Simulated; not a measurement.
Computed results, one entry a study.

### KTaSe3 (built on the sites of a database entry of KTaO3): phonons and vibrational spectra

It takes space group Pm-3m (No. 221, cubic). Conventional cell: a = 4.998 Å, b = 4.998 Å, c = 4.998 Å, α = 90.00°, β = 90.00°, γ = 90.00°. Nearest to K lie 12 Se at 3.53 Å. Nearest to Ta lie 6 Se at 2.50 Å. Se has 2 Ta at 2.50 Å and 4 K at 3.53 Å nearest. Farther neighbours and most contacts between anions are not listed.

```xyz
5
Lattice="4.9981 0.0000 0.0000 0.0000 4.9981 0.0000 0.0000 0.0000 4.9981" Properties=species:S:1:pos:R:3 pbc="T T T"
K     2.4991    2.4991    2.4991
Ta    0.0000    0.0000    0.0000
Se    2.4991    0.0000    0.0000
Se    0.0000    2.4991    0.0000
Se    0.0000    0.0000    2.4991
```

- method: DFT LDA, scalar-relativistic, plane waves, PAW
- program: unnamed code
- settings of one run: cutoff 420 eV, 6×6×6 k-mesh, 2×2×2 q-mesh, Methfessel-Paxton occupations, smearing width 0.15 eV
- cost: 5 runs, 53 s in all on 8 threads of AMD EPYC 9R45 (Zen 5), shared host (the runs of this entry)
- notes: The structure was built from a prototype and need not be the compound’s stable phase. The program’s warnings: vibrations at or below zero. With no gap, or one that is small against the smearing, the frequencies hang on the k mesh and the smearing, most of all near Kohn anomalies. Spin-orbit coupling is left out, which can matter for the heavy elements here. The starting cell was built on a prototype and not taken from a measurement, so the phase need not exist. These are harmonic frequencies at zero temperature: anharmonic shifts, linewidths and thermal expansion are left out.
- space group after relaxation (within 0.01 Å): Pm-3m
- volume per atom: 25.0 Å³
- electronic character: no gap on this mesh
- highest optical mode at the zone centre (no LO-TO term): 232 cm⁻¹
- lowest optical zone-centre mode: 52.0 cm⁻¹
- lowest mode on the q mesh (acoustic modes at Γ apart): -50.9 cm⁻¹
- highest frequency on the path or at a solved wavevector: 304 cm⁻¹
- imaginary modes on the 2×2×2 q mesh: yes

Modes are clearly imaginary (beyond 10i cm⁻¹) at 2 of the 4 irreducible wavevectors, most at q = (-0.5, -0.5, -0.5) (50.9i cm⁻¹), so this structure is not a minimum of the energy. The optical modes at Γ span 52 to 232 cm⁻¹.

[Logs are printed without paths, hosts, clocks, repeated set-up lines and the standing remarks that a program may print on its own settings, such as how far it seeks lower states.]

[Hosts, paths, dates, database ids (printed as entryN), source tags and the programs' standing remarks are cut or masked in the printed files.]
